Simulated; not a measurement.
Computed results, one entry a study.

```json
{"subject": "Work function of Pd(100): what the settings cost and change", "lattice_ang": [[2.7506, 0.0, 0.0], [0.0, 2.7506, 0.0], [0.0, 0.0, 29.67]], "atoms": [["Pd", 0.0, 0.0, 0.3033], ["Pd", 0.5, 0.5, 0.3689], ["Pd", 0.0, 0.0, 0.4344], ["Pd", 0.5, 0.5, 0.5], ["Pd", 0.0, 0.0, 0.5656], ["Pd", 0.5, 0.5, 0.6311], ["Pd", 0.0, 0.0, 0.6967]], "method": "plane-wave DFT, PBE, built-in PAW (and 8 further levels or steps)", "program": "unnamed code", "settings_of_one_run": "metal Pd, face 100, setting PBE, built-in PAW (420 eV)", "cost": "11 runs, 28 min in all on 4 threads of Arm Neoverse N1, shared host (the runs of this entry)", "notes": "The program’s warnings: xc potential rough in thin density. The ladder’s slabs use the tabulated experimental lattice constant (two decimals; a low-temperature value for the alkali metals).", "results": {"work_function_pbe_dft_paw_420_ev": "5.086 eV", "work_function_lda_dft_paw_420_ev": "5.502 eV", "work_function_rpbe_dft_paw_420_ev": "4.892 eV", "work_function_r2scan_dft_paw_500_ev": "5.076 eV", "work_function_lda_norm_conserving_1116_ev": "5.506 eV", "work_function_pbe_all_layers_relaxed": "5.094 eV", "work_function_pbe_with_spin_orbit_coupling_420_ev": "5.075 eV"}}
```

[Logs are printed without paths, hosts, clocks, repeated set-up lines and the standing remarks that a program may print on its own settings, such as how far it seeks lower states.]

[Hosts, paths, dates, database ids (printed as entryN), source tags and the programs' standing remarks are cut or masked in the printed files.]

[Maps of the electrostatic potential energy from the program leave out the sawtooth potential of an applied field or a dipole correction, so their vacuum need not be flat; planar profiles and work functions include it.]
